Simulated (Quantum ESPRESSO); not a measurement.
# Carriers in SnCl2 (invented, CdI2 type), part 3 of 5

Wanted: the gap, valleys, effective masses and constant-relaxation-time transport of SnCl2 (invented, CdI2 type).

Quantum ESPRESSO 7.5; DFT PBEsol, scalar-relativistic, plane waves, PseudoDojo norm-conserving pseudopotentials.

So far, gap on the ground-state mesh (eV): step 2 (a first look on a coarse mesh) 2.25; step 3 (relaxation) 2.06. The relaxed cell has a = 4.172, c = 6.155 Å (conventional setting).

### Step 4. Ground state

The self-consistent density of the unstrained cell, on which its band runs build.

scf.in reads:

```
&CONTROL
  calculation = 'scf'
  prefix      = 'x'
  outdir      = './tmp'
  pseudo_dir  = './pseudo'
  tprnfor     = .true.
  tstress     = .true.
/
&SYSTEM
  ibrav       = 0
  nat         = 3
  ntyp        = 2
  ecutwfc     = 72.0
  occupations = 'fixed'
  nbnd        = 16
/
&ELECTRONS
  conv_thr         = 1.0d-12
  mixing_beta      = 0.7
  electron_maxstep = 100
/
ATOMIC_SPECIES
 Sn    118.7100  Sn.upf
 Cl     35.4500  Cl.upf
CELL_PARAMETERS angstrom
     4.172219338    0.000000000    0.000000000
    -2.086109669    3.613247937    0.000000000
     0.000000000    0.000000000    6.154835671
ATOMIC_POSITIONS crystal
 Sn     0.000000000   0.000000000   0.000000000
 Cl     0.333333333   0.666666667   0.245256746
 Cl     0.666666667   0.333333333   0.754743254
K_POINTS automatic
 9 9 4 0 0 0
```

The run is started by

```sh
> OMP_NUM_THREADS=1 mpirun -n 4 pw.x -nk 4 -in scf.in > scf.out
```

Output:

```text
[banner, memory and clock lines left out]
Program PWSCF v.7.5

     Message from routine setup:
     using ibrav=0 with symmetry is DISCOURAGED, use correct ibrav instead

     G-vector sticks info

     bravais-lattice index     =            0
     lattice parameter (alat)  =       7.8844  a.u.
     unit-cell volume          =     626.1494 (a.u.)^3
     number of atoms/cell      =            3
     number of atomic types    =            2
     number of electrons       =        28.00
     number of Kohn-Sham states=           16
     kinetic-energy cutoff     =      72.0000  Ry
     charge density cutoff     =     288.0000  Ry
     scf convergence threshold =      1.0E-12
     mixing beta               =       0.7000
     number of iterations used =            8  plain     mixing
     Exchange-correlation= PBESOL
                           (   1   4  10   8   0   0   0)

     celldm(1)=   7.884352  celldm(2)=   0.000000  celldm(3)=   0.000000
     celldm(4)=   0.000000  celldm(5)=   0.000000  celldm(6)=   0.000000

     crystal axes: (cart. coord. in units of alat)
               a(1) = (   1.000000   0.000000   0.000000 )
               a(2) = (  -0.500000   0.866025   0.000000 )
               a(3) = (   0.000000   0.000000   1.475195 )

     reciprocal axes: (cart. coord. in units 2 pi/alat)
               b(1) = (  1.000000  0.577350 -0.000000 )
               b(2) = (  0.000000  1.154701  0.000000 )
               b(3) = (  0.000000 -0.000000  0.677877 )

     PseudoPot. # 1 for Sn read from file:
     ./pseudo/Sn.upf
     Pseudo is Norm-conserving + core correction, Zval = 14.0
     Using radial grid of 1628 points,  6 beta functions with:
                l(1) =   0
                l(2) =   0
                l(3) =   1
                l(4) =   1
                l(5) =   2
                l(6) =   2

     PseudoPot. # 2 for Cl read from file:
     ./pseudo/Cl.upf
     Pseudo is Norm-conserving + core correction, Zval =  7.0
     Using radial grid of 1028 points,  6 beta functions with:
                l(1) =   0
                l(2) =   0
                l(3) =   1
                l(4) =   1
                l(5) =   2
                l(6) =   2

     atomic species   valence    mass     pseudopotential
     Sn               14.00   118.71000     Sn( 1.00)
     Cl                7.00    35.45000     Cl( 1.00)

     12 Sym. Ops., with inversion, found

   Cartesian axes

     site n.     atom                  positions (alat units)
         1        Sn     tau(   1) = (   0.0000000   0.0000000   0.0000000  )
         2        Cl     tau(   2) = (  -0.0000000   0.5773503   0.3618014  )
         3        Cl     tau(   3) = (   0.5000000   0.2886751   1.1133932  )

     number of k points=    43
                       cart. coord. in units 2pi/alat
        k(    1) = (   0.0000000   0.0000000   0.0000000), wk =   0.0061728
        k(    2) = (   0.0000000   0.0000000   0.1694692), wk =   0.0123457
        k(    3) = (   0.0000000   0.0000000  -0.3389383), wk =   0.0061728
        k(    4) = (   0.0000000   0.1283001   0.0000000), wk =   0.0370370
        k(    5) = (   0.0000000   0.1283001   0.1694692), wk =   0.0370370
        k(    6) = (   0.0000000   0.1283001  -0.3389383), wk =   0.0370370
        k(    7) = (   0.0000000   0.2566001   0.0000000), wk =   0.0370370
        k(    8) = (   0.0000000   0.2566001   0.1694692), wk =   0.0370370
        k(    9) = (   0.0000000   0.2566001  -0.3389383), wk =   0.0370370
        k(   10) = (   0.0000000   0.3849002   0.0000000), wk =   0.0370370
        k(   11) = (   0.0000000   0.3849002   0.1694692), wk =   0.0370370
        k(   12) = (   0.0000000   0.3849002  -0.3389383), wk =   0.0370370
        k(   13) = (   0.0000000   0.5132002   0.0000000), wk =   0.0370370
        k(   14) = (   0.0000000   0.5132002   0.1694692), wk =   0.0370370
        k(   15) = (   0.0000000   0.5132002  -0.3389383), wk =   0.0370370
        k(   16) = (   0.1111111   0.1924501   0.0000000), wk =   0.0370370
[...]
k(   36) = (   0.3333333   0.5773503  -0.3389383), wk =   0.0123457
        k(   37) = (   0.0000000   0.1283001  -0.1694692), wk =   0.0370370
        k(   38) = (   0.0000000   0.2566001  -0.1694692), wk =   0.0370370
        k(   39) = (   0.0000000   0.3849002  -0.1694692), wk =   0.0370370
        k(   40) = (   0.0000000   0.5132002  -0.1694692), wk =   0.0370370
        k(   41) = (  -0.1111111   0.3207501  -0.1694692), wk =   0.0740741
        k(   42) = (  -0.1111111   0.4490502  -0.1694692), wk =   0.0740741
        k(   43) = (  -0.2222222   0.5132002  -0.1694692), wk =   0.0740741

     Dense  grid:    51639 G-vectors     FFT dimensions: (  45,  45,  64)

     Initial potential from superposition of free atoms

     starting charge      27.9986, renormalised to      28.0000
     Starting wfcs are   17 randomized atomic wfcs

     per-process dynamical memory:    54.4 Mb

     Self-consistent Calculation

     iteration #  1     ecut=    72.00 Ry     beta= 0.70
     Davidson diagonalization with overlap
     ethr =  1.00E-02,  avg # of iterations =  2.0

     Threshold (ethr) on eigenvalues was too large:
     Diagonalizing with lowered threshold

     Davidson diagonalization with overlap
     ethr =  4.77E-04,  avg # of iterations =  2.5

     total energy              =    -222.84980074 Ry
     estimated scf accuracy    <       0.11779908 Ry

     iteration #  2     ecut=    72.00 Ry     beta= 0.70
     Davidson diagonalization with overlap
     ethr =  4.21E-04,  avg # of iterations =  2.9

     total energy              =    -222.88002059 Ry
     estimated scf accuracy    <       0.10110039 Ry

     iteration #  3     ecut=    72.00 Ry     beta= 0.70
     Davidson diagonalization with overlap
     ethr =  3.61E-04,  avg # of iterations =  2.0

     total energy              =    -222.90102791 Ry
     estimated scf accuracy    <       0.00063810 Ry

     iteration #  4     ecut=    72.00 Ry     beta= 0.70
     Davidson diagonalization with overlap
     ethr =  2.28E-06,  avg # of iterations =  6.5

     total energy              =    -222.90129259 Ry
     estimated scf accuracy    <       0.00016353 Ry

     iteration #  5     ecut=    72.00 Ry     beta= 0.70
     Davidson diagonalization with overlap
     ethr =  5.84E-07,  avg # of iterations =  2.0

     total energy              =    -222.90131577 Ry
     estimated scf accuracy    <       0.00000533 Ry

     iteration #  6     ecut=    72.00 Ry     beta= 0.70
     Davidson diagonalization with overlap
     ethr =  1.90E-08,  avg # of iterations =  4.0

     total energy              =    -222.90131812 Ry
     estimated scf accuracy    <       0.00000151 Ry

     iteration #  7     ecut=    72.00 Ry     beta= 0.70
     Davidson diagonalization with overlap
     ethr =  5.38E-09,  avg # of iterations =  2.2

     total energy              =    -222.90131844 Ry
     estimated scf accuracy    <       0.00000001 Ry

     iteration #  8     ecut=    72.00 Ry     beta= 0.70
     Davidson diagonalization with overlap
     ethr =  5.06E-11,  avg # of iterations =  5.1

     total energy              =    -222.90131845 Ry
     estimated scf accuracy    <       0.00000003 Ry

     iteration #  9     ecut=    72.00 Ry     beta= 0.70
     Davidson diagonalization with overlap
     ethr =  5.06E-11,  avg # of iterations =  3.0

     total energy              =    -222.90131846 Ry
     estimated scf accuracy    <          4.0E-09 Ry

     iteration # 10     ecut=    72.00 Ry     beta= 0.70
     Davidson diagonalization with overlap
     ethr =  1.43E-11,  avg # of iterations =  2.0

     total energy              =    -222.90131846 Ry
     estimated scf accuracy    <          6.3E-10 Ry

     iteration # 11     ecut=    72.00 Ry     beta= 0.70
     Davidson diagonalization with overlap
     ethr =  2.23E-12,  avg # of iterations =  3.1

     total energy              =    -222.90131846 Ry
     estimated scf accuracy    <          1.7E-11 Ry

     iteration # 12     ecut=    72.00 Ry     beta= 0.70
     Davidson diagonalization with overlap
     ethr =  1.00E-13,  avg # of iterations =  2.6

     End of self-consistent calculation

          k = 0.0000 0.0000 0.0000 (  6487 PWs)   bands (ev):

   -17.3884 -17.3749 -17.3749 -17.3674 -17.3674 -11.4903 -10.9272  -2.7555
     0.9209   0.9209   0.9578   0.9578   1.5052   1.9890   5.4863   7.2313

          k = 0.0000 0.0000 0.1695 (  6481 PWs)   bands (ev):

   -17.3884 -17.3749 -17.3749 -17.3674 -17.3674 -11.4489 -10.9779  -2.6855
     0.8780   0.8780   1.0081   1.0081   1.0511   2.4534   5.3909   7.1764

          k = 0.0000 0.0000-0.3389 (  6488 PWs)   bands (ev):

   -17.3883 -17.3749 -17.3749 -17.3674 -17.3674 -11.3963 -11.0396  -2.6112
     0.7786   0.8565   0.8565   1.0371   1.0371   2.7413   5.2851   7.1232

          k = 0.0000 0.1283 0.0000 (  6465 PWs)   bands (ev):

   -17.3872 -17.3781 -17.3748 -17.3677 -17.3656 -11.4497 -10.9100  -2.7858
     0.4356   0.6887   0.8390   1.0982   1.4837   2.3864   5.7840   6.9545

          k = 0.0000 0.1283 0.1695 (  6471 PWs)   bands (ev):

   -17.3872 -17.3781 -17.3748 -17.3677 -17.3656 -11.4098 -10.9581  -2.7393
     0.5329   0.7461   0.7939   1.0356   1.1956   2.6002   5.7140   7.0138

          k = 0.0000 0.1283-0.3389 (  6490 PWs)   bands (ev):

   -17.3871 -17.3781 -17.3748 -17.3677 -17.3656 -11.3594 -11.0166  -2.6845
     0.5364   0.7274   0.8302   0.9610   1.0638   2.7895   5.6056   7.1009

          k = 0.0000 0.2566 0.0000 (  6450 PWs)   bands (ev):

   -17.3878 -17.3830 -17.3752 -17.3680 -17.3603 -11.3390 -10.8709  -2.8992
    -0.1321   0.4048   0.4877   1.1597   1.4030   2.8185   6.1718   6.9355

          k = 0.0000 0.2566 0.1695 (  6476 PWs)   bands (ev):

   -17.3878 -17.3830 -17.3752 -17.3680 -17.3603 -11.3035 -10.9117  -2.9061
     0.0760   0.4699   0.4770   1.0751   1.1836   2.7237   6.2940   7.0937

          k = 0.0000 0.2566-0.3389 (  6446 PWs)   bands (ev):

[...]
k = 0.0000 0.3849 0.0000 (  6462 PWs)   bands (ev):

[...]
k = 0.0000 0.3849 0.1695 (  6465 PWs)   bands (ev):

[...]
k = 0.0000 0.3849-0.3389 (  6456 PWs)   bands (ev):

[...]
k = 0.0000 0.5132 0.0000 (  6470 PWs)   bands (ev):

[...]
k = 0.0000 0.5132 0.1695 (  6447 PWs)   bands (ev):

[...]
k = 0.0000 0.5132-0.3389 (  6444 PWs)   bands (ev):

[...]
k = 0.1111 0.1925 0.0000 (  6459 PWs)   bands (ev):

[...]
k = 0.1111 0.1925 0.1695 (  6476 PWs)   bands (ev):

[...]
k = 0.1111 0.1925-0.3389 (  6488 PWs)   bands (ev):

[...]
k = 0.1111 0.3208 0.0000 (  6450 PWs)   bands (ev):

[...]
k = 0.1111 0.3208 0.1695 (  6458 PWs)   bands (ev):

[...]
k = 0.1111 0.3208-0.3389 (  6474 PWs)   bands (ev):

[...]
k = 0.1111 0.4491 0.0000 (  6451 PWs)   bands (ev):

[...]
k = 0.1111 0.4491 0.1695 (  6456 PWs)   bands (ev):

[...]
k = 0.1111 0.4491-0.3389 (  6444 PWs)   bands (ev):

[...]
k = 0.1111 0.5774 0.0000 (  6480 PWs)   bands (ev):

[...]
k = 0.1111 0.5774 0.1695 (  6450 PWs)   bands (ev):

[...]
k = 0.1111 0.5774-0.3389 (  6438 PWs)   bands (ev):

[...]
k = 0.2222 0.3849 0.0000 (  6449 PWs)   bands (ev):

[...]
k = 0.2222 0.3849 0.1695 (  6445 PWs)   bands (ev):

[...]
k = 0.2222 0.3849-0.3389 (  6458 PWs)   bands (ev):

[...]
k = 0.2222 0.5132 0.0000 (  6469 PWs)   bands (ev):

[...]
k = 0.2222 0.5132 0.1695 (  6452 PWs)   bands (ev):

[...]
k = 0.2222 0.5132-0.3389 (  6462 PWs)   bands (ev):

[...]
k = 0.3333 0.5774 0.0000 (  6480 PWs)   bands (ev):

[...]
k = 0.3333 0.5774 0.1695 (  6447 PWs)   bands (ev):

[...]
k = 0.3333 0.5774-0.3389 (  6468 PWs)   bands (ev):

[...]
k = 0.0000 0.1283-0.1695 (  6471 PWs)   bands (ev):

[...]
k = 0.0000 0.2566-0.1695 (  6476 PWs)   bands (ev):

[...]
k = 0.0000 0.3849-0.1695 (  6465 PWs)   bands (ev):

[...]
k = 0.0000 0.5132-0.1695 (  6447 PWs)   bands (ev):

   -17.4031 -17.3807 -17.3766 -17.3661 -17.3498 -11.0565 -10.8571  -3.2503
    -0.8686   0.0756   0.3691   1.0780   1.2143   2.7768   6.2536   7.9277

          k =-0.1111 0.3208-0.1695 (  6458 PWs)   bands (ev):

   -17.3917 -17.3822 -17.3765 -17.3679 -17.3567 -11.2144 -10.8804  -3.0055
    -0.4475   0.1448   0.5322   0.9797   1.3287   2.9728   6.3506   7.1635

          k =-0.1111 0.4491-0.1695 (  6456 PWs)   bands (ev):

   -17.3989 -17.3802 -17.3779 -17.3666 -17.3525 -11.0848 -10.8577  -3.1879
    -0.7712  -0.0097   0.3482   0.9763   1.2838   2.9485   6.4150   7.6332

          k =-0.2222 0.5132-0.1695 (  6452 PWs)   bands (ev):

   -17.3961 -17.3833 -17.3775 -17.3647 -17.3551 -10.9911 -10.8685  -3.2647
    -0.6940  -0.3428   0.1304   0.9519   1.2201   3.0478   6.9853   7.5854

     highest occupied, lowest unoccupied level (ev):     3.2281    5.2851

!    total energy              =    -222.90131846 Ry
     estimated scf accuracy    <          4.1E-13 Ry

     The total energy is the sum of the following terms:
     one-electron contribution =    -105.54572775 Ry
     hartree contribution      =      65.24251837 Ry
     xc contribution           =     -61.29021857 Ry
     ewald contribution        =    -121.30789050 Ry

     convergence has been achieved in  12 iterations

     Forces acting on atoms (cartesian axes, Ry/au):

     atom    1 type  1   force =     0.00000000   -0.00000000    0.00000000
     atom    2 type  2   force =     0.00000000    0.00000000   -0.00000077
     atom    3 type  2   force =    -0.00000000    0.00000000    0.00000077

     Total force =     0.000001     Total SCF correction =     0.000001
     SCF correction compared to forces is large: reduce conv_thr to get better values

     Computing stress (Cartesian axis) and pressure

          total   stress  (Ry/bohr**3)                   (kbar)     P=        2.10
   0.00002013   0.00000000   0.00000000            2.96        0.00        0.00
   0.00000000   0.00002013   0.00000000            0.00        2.96        0.00
  -0.00000000  -0.00000000   0.00000251           -0.00       -0.00        0.37

     XML data file, charge density, pseudopotentials, collected wavefunctions
```

Wall time 27 s (4 MPI ranks of Arm Neoverse V1, shared host); peak memory 0.11 GiB; 1.8 min of CPU time.

At this level the gap is 2.06 eV on the k-mesh of the self-consistent run, which can miss the band edges.

[end of part 3 of 5]

[Launcher and loader lines and one remark on files are left out of these logs.]

[Logs are printed without paths, hosts, clocks, repeated set-up lines and the standing remarks that a program may print on its own settings, such as how far it seeks lower states.]

[Hosts, paths, dates, database ids (printed as entryN), source tags and the programs' standing remarks are cut or masked in the printed files.]
